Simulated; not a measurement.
# 3-layer 1T-BiSI (AA) in a perpendicular field, part 2 of 4

Wanted: the out-of-plane response of the 3-layer 1T-BiSI (AA). A positive field points along +c.

Plane-wave DFT, PBE-D3(BJ), built-in PAW (the session's first sound run).

So far. Step 2 (Relaxation): The lattice constant a goes from 4.237 to 4.132 Å.

## Step 3: Single point, field 0, start network

A sawtooth potential applies the field, turning back in the middle of the vacuum. With the dipole correction the typed value is the field outside the slab. The induced dipole is small, so the SCF threshold is tight.

The cell differs from the one that the last finished run ended in (c 61.414 → 34.555 Å).

input.yaml reads:

```yaml
crystal:
  lattice:
    - [4.131664204, 0.0, 0.0]
    - [-2.065832102, 3.5781261606, 0.0]
    - [0.0, 0.0, 34.5554116257]
  atoms:
    - { symbol: I, position: [0.6666666667, 0.3333333333, 0.2604512456] }
    - { symbol: Bi, position: [0.0, 0.0, 0.3237429288] }
    - { symbol: S, position: [0.3333333333, 0.6666666667, 0.362963472] }
    - { symbol: I, position: [0.6666666667, 0.3333333333, 0.4488492195] }
    - { symbol: Bi, position: [0.0, 0.0, 0.5120004361] }
    - { symbol: S, position: [0.3333333333, 0.6666666667, 0.5511768108] }
    - { symbol: I, position: [0.6666666667, 0.3333333333, 0.6370571032] }
    - { symbol: Bi, position: [0.0, 0.0, 0.700284614] }
    - { symbol: S, position: [0.3333333333, 0.6666666667, 0.7395487544] }
kpoints:
  mp_grid: { grid: [12, 12, 1] }
  band_path:
    path: [[0, 0, 0], [0.5, 0, 0], [0.33333333, 0.33333333, 0], [0, 0, 0]]
    npoints: 16
hamiltonian:
  xc: pbe
  dispersion: d3bj
scf:
  occupations: { method: fermi_dirac, width: 0.02585 }
  convergence: { dr2_threshold: 1.0e-10 }
efield:
  axis: 3
  dipole_correction: true
  ramp_position: 0.97
  ramp_width: 0.06
  amplitude: 0
output:
  dos: { projected: true, e_range: [-6, 5] }
  bader: true
  write_potential: true
  write_density: true
  volumetric_format: npy
  elf: true
```

Run with:

```sh
$ dft run input.yaml --threads 4 --pin off --max-ram 12288MiB --backend cpu --events-out ev --progress --plain --runs-dir out
```

Numbers of over 12 decimals in the logs are rounded to 6 here.

Log:

```text
[...]
Crystal: 9 atoms, lattice volume = 510.854 Å³
Basis set: ecut = 420 eV, 9859 PW (Γ)
Bands: 69, of which v1, the nominal top of the filled ones, is band 57 counted from 1 (56 counted from 0)
Symmetry: 6 space group operations
[...]
k-points: 19 of 144 (time reversal used)
[...]
SCF iter   1: F=—  HF=-62440.920196 eV  |F-HF|=—  |Δ(HF+E_count)|=         —  Δρ=1.17e-3  dr2=7.00e-2  ethr=1.77e-3  p=-0.005 e·Å  D=-1.73e-3 V/Å  ΔV_dip=0.06 eV  dr2_dipole=5.78e-2  V_vac-E_F(+/−)=5.19/5.13 eV  ⟨swp⟩=11.8  Hψ=6820  notcnv=0  defer=9
efield: sawtooth ramp at fractional position 0.9700 (set: `efield.ramp_position`, or a place that a band, a saddle search or an elastic batch's reference lends), width 0.0600; the density the first Hamiltonian is built on has a dipole p = -0.005 e·Å; the dipole correction subtracts the counter field D = -1.73e-3 V/Å, which shifts the + side's vacuum level by +0.06 eV against the − side's; the planar-averaged density in the ramp window peaks in size at 5.2e-6 e/Å³
[...]
SCF iter   2: F=—  HF=-62440.918482 eV  |F-HF|=—  |Δ(HF+E_count)|=   1.71e-3  Δρ=1.75e-3  dr2=8.11e-2  ethr=6.14e-5  p=-0.110 e·Å  D=-3.91e-2 V/Å  ΔV_dip=1.35 eV  dr2_dipole=4.04e-2  V_vac-E_F(+/−)=5.91/4.56 eV  ⟨swp⟩=4.1  Hψ=2216  notcnv=0  defer=61
[...]
SCF iter  14: F=-62440.908306 eV  HF=-62440.908306 eV  |F-HF|=9.46e-11  |Δ(HF+E_count)|=  1.31e-10  Δρ=5.47e-8  dr2=2.95e-11  ethr=1.00e-12  p=-0.088 e·Å  D=-3.13e-2 V/Å  ΔV_dip=1.08 eV  dr2_dipole=2.55e-12  V_vac-E_F(+/−)=5.80/4.72 eV  ⟨swp⟩=13.0  Hψ=5014  notcnv=0
SCF 1 converged in 14 iterations: F = -62440.908306 eV  dr2 = 2.95e-11
[...]
NSCF: frozen V_eff on 49 k-points
efield: sawtooth ramp at fractional position 0.9700 (kept from the solve that this one continues, or follows in the run), width 0.0600; the density the first Hamiltonian is built on has a dipole p = -0.088 e·Å; the dipole correction subtracts the counter field D = -3.13e-2 V/Å, which shifts the + side's vacuum level by +1.08 eV against the − side's; the planar-averaged density in the ramp window peaks in size at 4.0e-6 e/Å³
[...]
SCF converged after 14 iterations
Free energy (F): -62440.908306 eV
[...]
Internal energy: -62440.908306 eV  (E = F + TS)
E sigma→0 (E₀):  -62440.908306 eV
Fermi energy:    1.899424 eV
Dipole field:    D = -0.031281 V/Å  (p = -0.088312 e·Å, saw-weighted, corrected)
Work function:   Φ+ = 5.8022 eV   Φ− = 4.7212 eV
Levels:          The Fermi level and band energies are counted from a zero that moves with the ramp; work functions are not
[...]
--- Band table (eV; the first three rows and the last of 19) ---
  k-point 0: bands = [... 53 lower, 0.6299, 0.8626, 0.9032, 0.9032, 2.5431, 2.9696, 3.3179, 3.4135, ... 8 higher]
  k-point 1: bands = [... 53 lower, 0.6607, 0.8837, 0.9048, 1.0405, 2.7200, 3.0537, 3.3895, 3.4949, ... 8 higher]
  k-point 2: bands = [... 53 lower, 0.5844, 0.8183, 0.9053, 1.1655, 2.8311, 3.1989, 3.5366, 3.7891, ... 8 higher]
  k-point 18: bands = [... 53 lower, 0.1266, 0.1841, 0.4724, 0.9097, 3.9956, 4.0831, 4.5103, 4.5609, ... 8 higher]
--- Bader charges: 9 sites ---
  site symbol  charge [e]  shift [e]
     0      I     -0.4136     0.0000
     1     Bi      1.1914     0.0001
     2      S     -0.7873     0.0001
     3      I     -0.3992     0.0000
     4     Bi      1.1856     0.0001
     5      S     -0.7864     0.0001
     6      I     -0.4002     0.0000
     7     Bi      1.1931     0.0001
     8      S     -0.7833     0.0001
  estimated error of the sums over rays = 3.3e-4 e
```

Elapsed: 67 s, on 4 threads of Arm Neoverse V1, shared host; peak memory 1.8 GiB; 4.4 min of CPU time.

Numbers from this step:

| Item | Value |
| --- | --- |
| gap on the k-mesh | 1.366 eV |
| dipole along the normal | -0.08831 e·Å |
| gap along the path | 1.347 eV |
| smallest direct gap along the path | 1.631 eV |
| step between the vacuum levels | 1.081 eV |
| ionisation energy, upper face | 6.505 eV |
| electron affinity, upper face | 5.159 eV |
| ionisation energy, lower face | 5.425 eV |
| gap, the smaller of path and mesh | 1.347 eV |

Running mean over a fixed 2.7 Å (it still follows the layers) of the planar mean; the ramp of the sawtooth is left out. Table of electron's electrostatic potential energy less the Fermi level by z:

```
z (Å)  electron's electrostatic potential energy less the Fermi level (eV)
    4                                                                 4.72
    5                                                                 4.72
    6                                                                 4.67
    7                                                                 3.80
    8                                                                 1.52
    9                                                               -0.690
   10                                                                -4.50
   11                                                                -6.76
   12                                                                -6.72
   13                                                                -1.21
   14                                                                 1.05
   15                                                                0.494
   16                                                                -2.06
   17                                                                -5.75
   18                                                                -6.95
   19                                                                -3.84
   20                                                                0.659
   21                                                                 1.57
   22                                                              -0.0803
   23                                                                -3.85
   24                                                                -6.12
   25                                                                -6.09
   26                                                               -0.368
   27                                                                 3.77
   28                                                                 5.66
   29                                                                 5.80
   30                                                                 5.80
   31                                                                 5.80
```

The density of states has structure finer than the step of the table below, so its rows give means over 0.25 eV, whole bins alone (the curve runs from -6 to 2.63 eV). Peaks (eV: height): -2.770: 13.4, -2.200: 16.0, -1.860: 17.3, -1.700: 20.4, -1.290: 13.2, -0.980: 14.6, 2.440: 23.5.

The density of states by energy, zero at the Fermi level of the run, which the smearing sets inside the gap; means over each step:

```
energy (eV)  density of states (states/eV a cell)
      -5.50                                     0
      -5.25                                  2.29
      -5.00                                  2.95
      -4.75                                  4.80
      -4.50                                  6.84
      -4.25                                  6.46
      -4.00                                  8.08
      -3.75                                  7.71
      -3.50                                  8.10
      -3.25                                  7.69
      -3.00                                  7.75
      -2.75                                  9.13
      -2.50                                  7.27
      -2.25                                  11.9
      -2.00                                  8.32
      -1.75                                  15.7
      -1.50                                  8.85
      -1.25                                  10.4
      -1.00                                  6.98
      -0.75                                  3.20
      -0.50                                     0
      -0.25                                     0
       0.00                                     0
       0.25                                     0
       0.50                                     0
       0.75                                 0.316
       1.00                                  1.72
       1.25                                  3.47
       1.50                                  4.95
       1.75                                  5.69
       2.00                                  8.44
       2.25                                  7.88
       2.50                                  12.4
```

Projected DOS per atom over height of the atomic layer and energy from the Fermi level. Layers: I Bi S I Bi S I Bi S from below.

Ten even steps from '0' (0.00 states/eV) to '9' (2.82 states/eV), each cell a mean:
```
294162051
162152141
151141020
141020000
010000000
000000000
000000000
000000000
000000203
001315816
415804703
803704805
804703414
804314213
312313434
323324222
334223332
222233222
233222111
233111000
000000000
000000000
```
Columns: height of the atomic layer (Å) from 9 to 25.6 (not evenly spaced); rows upwards: energy from the Fermi level (eV) from -5.96 to 2.59.

Electronic bands along the path, in eV, zero at the Fermi level of the run, which the smearing sets inside the gap:

```
  point  band 54  band 55  band 56  band 57  band 58  band 59  band 60  band 61
      Γ    -1.27    -1.04    -1.00    -1.00     0.64     1.07     1.42     1.51
halfway    -1.52    -1.22    -1.18    -0.86     1.01     1.45     1.84     2.17
      M    -1.74    -1.72    -1.39    -1.24     1.10     1.53     1.95     2.44
halfway    -1.77    -1.59    -1.28    -1.08     1.77     1.98     2.31     2.44
      K    -1.77    -1.72    -1.43    -0.99     2.10     2.18     2.61     2.66
halfway    -1.50    -1.33    -1.04    -0.74     1.45     1.75     2.03     2.08
      Γ    -1.27    -1.04    -1.00    -1.00     0.64     1.07     1.42     1.51
```

ELF in the ca plane at fractional y = 0.000, with atoms of Bi within 0.2 Å of it. It is the smooth field of the valence electrons, not physical close to the nuclei.

Ten even steps from '0' (0.00) to '9' (0.76), each cell a mean:
```
00000000000000002552125420000000002552125420
00000000000012222455455321000012212455455321
00000000001356653345543333100246653345543333
00000000014689987322334566300379986322334666
00000000135899998521136888510489998521136888
00000000136899999621136898511599998521136898
00000000025799998421235787410489997421235787
00000000012578875333433454200268875334433454
00000000000134432355554321100124432355554321
00000000000000112454235421000000112454235420
00000000000000002552314521000000002551314420
```
Columns run along c (16.0 Å, from fractional 0.11 to 0.57 of the cell), rows up along a (4.1 Å). Atoms in or near the plane, at fractional coordinates: Bi at (0.32, 0.00), Bi at (0.51, 0.00).

Electrostatic potential energy in the ca plane at fractional y = 0.000, with atoms of Bi within 0.2 Å of it. With pseudopotentials it is smooth inside the atoms' cores, unlike the true potential.

Ten even steps from '0' (-74 eV) to '9' (7 eV), each cell a mean:
```
99999999999999999840003799999999999840004799
99999999999999999874236899999999999874236899
99999999999999999987778999999999999987778999
99999999999999999999999999999999999999999999
99999999999999999999999999999999999999999999
99999999999999899999999999999999899999999999
99999999999999999999999999999999999999999999
99999999999999999998889999999999999998889999
99999999999999999986557899999999999986567899
99999999999999999861005899999999999851015899
99999999999999999840002799999999999730003799
```
Columns run along c (16.0 Å, from fractional 0.11 to 0.57 of the cell; values clipped at the 3rd and 97th percentile), rows up along a (4.1 Å). Atoms in or near the plane, at fractional coordinates: Bi at (0.32, 0.00), Bi at (0.51, 0.00).

Valence density in the ca plane at fractional y = 0.000, with atoms of Bi within 0.2 Å of it. It is the smooth field of the valence electrons, not physical close to the nuclei.

Ten steps, logarithmic in the rise over the least value, from '0' (0.0 e/Å³) to '9' (7.7 e/Å³), each cell a mean:
```
00000000000000011368997420000000012479997420
00000000000001111357875311000001112357875311
00000000000011222234443221000011222234443221
00000000000122322222222222100122322222222222
00000000000123332211122222111123332211122222
00000000000123332211112332111123332211122332
00000000000123332211222222111123332211222222
00000000000012222223333221100112222223333221
00000000000011111245664311000011112245654211
00000000000000111368986321000000112368986310
00000000000000012479997420000000012479997420
```
Columns run along c (16.0 Å, from fractional 0.11 to 0.57 of the cell), rows up along a (4.1 Å). Atoms in or near the plane, at fractional coordinates: Bi at (0.32, 0.00), Bi at (0.51, 0.00).

The gap is 1.35 eV, with the valence edge 6.51 eV and the conduction edge 5.16 eV under the upper vacuum level. Spin-orbit coupling, left out in this run, matters for the bands of elements this heavy.

## Step 4: Single point, field 0.1 V/Å

Changes to input.yaml since step 3:

```diff
@@ -29,8 +29,6 @@
   dipole_correction: true
-  ramp_position: 0.97
-  ramp_width: 0.06
-  amplitude: 0
+  ramp_position: 0.9638
+  ramp_width: 0.0625
+  amplitude: 0.1
 output:
-  dos: { projected: true, e_range: [-6, 5] }
-  bader: true
   write_potential: true
@@ -38,2 +36 @@
   volumetric_format: npy
-  elf: true
```

Log:

```text
[...]
Crystal: 9 atoms, lattice volume = 510.854 Å³
Basis set: ecut = 420 eV, 9859 PW (Γ)
Bands: 69, of which v1, the nominal top of the filled ones, is band 57 counted from 1 (56 counted from 0)
Symmetry: 6 space group operations
[...]
k-points: 19 of 144 (time reversal used)
[...]
k-point 0: bands = [... 53 lower, 0.7197, 0.9317, 0.9994, 0.9994, 2.4516, 2.9755, 3.3300, 3.3300, ... 8 higher]
  k-point 1: bands = [... 53 lower, 0.6201, 0.9800, 0.9816, 1.1253, 2.6338, 3.0545, 3.3862, 3.4400, ... 8 higher]
  k-point 2: bands = [... 53 lower, 0.5235, 0.9143, 0.9301, 1.2726, 2.7505, 3.2109, 3.6365, 3.7060, ... 8 higher]
  k-point 18: bands = [... 53 lower, 0.1959, 0.2632, 0.4764, 0.9950, 3.9328, 4.0291, 4.4765, 4.5229, ... 8 higher]
[key lines of the parts left out:]
SCF converged after 20 iterations
Free energy (F): -62440.906245 eV
Fermi energy:    1.906871 eV
Dipole field:    D = 0.016684 V/Å  (p = 0.047102 e·Å, saw-weighted, corrected)
```

Wall time 62 s (4 threads); peak memory 1.6 GiB.

The dipole is 0.0471 e·Å, 0.135 e·Å from its value without field, and the gap 1.146 eV.

## Step 5: Atoms held, field -0.1 V/Å

Changes to input.yaml since step 4:

```diff
@@ -31,3 +31,3 @@
   ramp_width: 0.0625
-  amplitude: 0.1
+  amplitude: -0.1
 output:
```

Log:

```text
[...]
Crystal: 9 atoms, lattice volume = 510.854 Å³
Basis set: ecut = 420 eV, 9859 PW (Γ)
Bands: 69, of which v1, the nominal top of the filled ones, is band 57 counted from 1 (56 counted from 0)
Symmetry: 6 space group operations
[...]
k-points: 19 of 144 (time reversal used)
[...]
k-point 0: bands = [... 53 lower, 0.5869, 0.8174, 0.8174, 0.8180, 2.6440, 2.9731, 3.2290, 3.5051, ... 8 higher]
  k-point 1: bands = [... 53 lower, 0.7135, 0.7978, 0.8293, 0.9840, 2.8135, 3.0598, 3.3163, 3.5739, ... 8 higher]
  k-point 2: bands = [... 53 lower, 0.6597, 0.7334, 0.8914, 1.0724, 2.9180, 3.1959, 3.4503, 3.8800, ... 8 higher]
  k-point 18: bands = [... 53 lower, 0.1160, 0.1256, 0.4799, 0.8439, 4.0587, 4.1342, 4.5069, 4.5808, ... 8 higher]
[key lines of the parts left out:]
SCF converged after 20 iterations
Free energy (F): -62440.923906 eV
Fermi energy:    1.903543 eV
Dipole field:    D = -0.079232 V/Å  (p = -0.223685 e·Å, saw-weighted, corrected)
```

It took 61 s on 4 threads; peak memory 1.6 GiB; 4.1 min of CPU time.

The dipole is -0.224 e·Å, -0.135 e·Å from its value without field, and the gap 1.546 eV.

## Step 6: Atoms held, field 0.2 V/Å

Changes to input.yaml since step 5:

```diff
@@ -31,3 +31,3 @@
   ramp_width: 0.0625
-  amplitude: -0.1
+  amplitude: 0.2
 output:
```

Log:

```text
[...]
Crystal: 9 atoms, lattice volume = 510.854 Å³
Basis set: ecut = 420 eV, 9859 PW (Γ)
Bands: 69, of which v1, the nominal top of the filled ones, is band 57 counted from 1 (56 counted from 0)
Symmetry: 6 space group operations
[...]
k-points: 19 of 144 (time reversal used)
[...]
k-point 0: bands = [... 53 lower, 0.7913, 1.0108, 1.0892, 1.0892, 2.3541, 2.9753, 3.2402, 3.2402, ... 8 higher]
  k-point 1: bands = [... 53 lower, 0.6239, 1.0439, 1.0701, 1.2179, 2.5407, 3.0440, 3.3138, 3.3502, ... 8 higher]
  k-point 2: bands = [... 53 lower, 0.4839, 0.9507, 1.0045, 1.3751, 2.6625, 3.2163, 3.6163, 3.6170, ... 8 higher]
  k-point 18: bands = [... 53 lower, 0.2666, 0.3433, 0.4757, 1.0796, 3.8579, 3.9605, 4.3851, 4.5289, ... 8 higher]
[key lines of the parts left out:]
SCF converged after 19 iterations
Free energy (F): -62440.917731 eV
Fermi energy:    1.908926 eV
Dipole field:    D = 0.064691 V/Å  (p = 0.182634 e·Å, saw-weighted, corrected)
```

Elapsed: 60 s, on 4 threads; peak memory 1.6 GiB; 4 min of CPU time.

The dipole is 0.183 e·Å, 0.271 e·Å from its value without field, and the gap 0.946 eV.

## Step 7: Atoms held, field -0.2 V/Å

Changes to input.yaml since step 6:

```diff
@@ -31,3 +31,3 @@
   ramp_width: 0.0625
-  amplitude: 0.2
+  amplitude: -0.2
 output:
```

Log:

```text
[...]
Crystal: 9 atoms, lattice volume = 510.854 Å³
Basis set: ecut = 420 eV, 9859 PW (Γ)
Bands: 69, of which v1, the nominal top of the filled ones, is band 57 counted from 1 (56 counted from 0)
Symmetry: 6 space group operations
[...]
k-points: 19 of 144 (time reversal used)
[...]
k-point 0: bands = [... 53 lower, 0.5955, 0.7271, 0.7271, 0.7806, 2.7371, 2.9684, 3.1387, 3.5841, ... 8 higher]
  k-point 1: bands = [... 53 lower, 0.7055, 0.7082, 0.7949, 0.9375, 2.8937, 3.0575, 3.2355, 3.6528, ... 8 higher]
  k-point 2: bands = [... 53 lower, 0.6468, 0.7237, 0.8688, 0.9865, 2.9894, 3.1846, 3.3693, 3.9540, ... 8 higher]
  k-point 18: bands = [... 53 lower, 0.0768, 0.1598, 0.4826, 0.7885, 4.1009, 4.1610, 4.4973, 4.5718, ... 8 higher]
[key lines of the parts left out:]
SCF converged after 17 iterations
Free energy (F): -62440.953042 eV
Fermi energy:    1.906943 eV
Dipole field:    D = -0.127176 V/Å  (p = -0.359038 e·Å, saw-weighted, corrected)
```

Elapsed: 57 s, on 4 threads; peak memory 1.6 GiB; 3.7 min of CPU time.

The dipole is -0.359 e·Å, -0.271 e·Å from its value without field, and the gap 1.740 eV.

(Part 2 of 4 ends here.)

[Logs are printed without paths, hosts, clocks, repeated set-up lines and the standing remarks that a program may print on its own settings, such as how far it seeks lower states.]

[Hosts, paths, dates, database ids (printed as entryN), source tags and the programs' standing remarks are cut or masked in the printed files.]

[Maps of the electrostatic potential energy from the program leave out the sawtooth potential of an applied field or a dipole correction, so their vacuum need not be flat; planar profiles and work functions include it.]

[The density of states shown here was stored with 400 of the rows of the run's finer table, so its peaks can read low, often by over a quarter, or be missed, and its means over a window can be off by a tenth or more.]
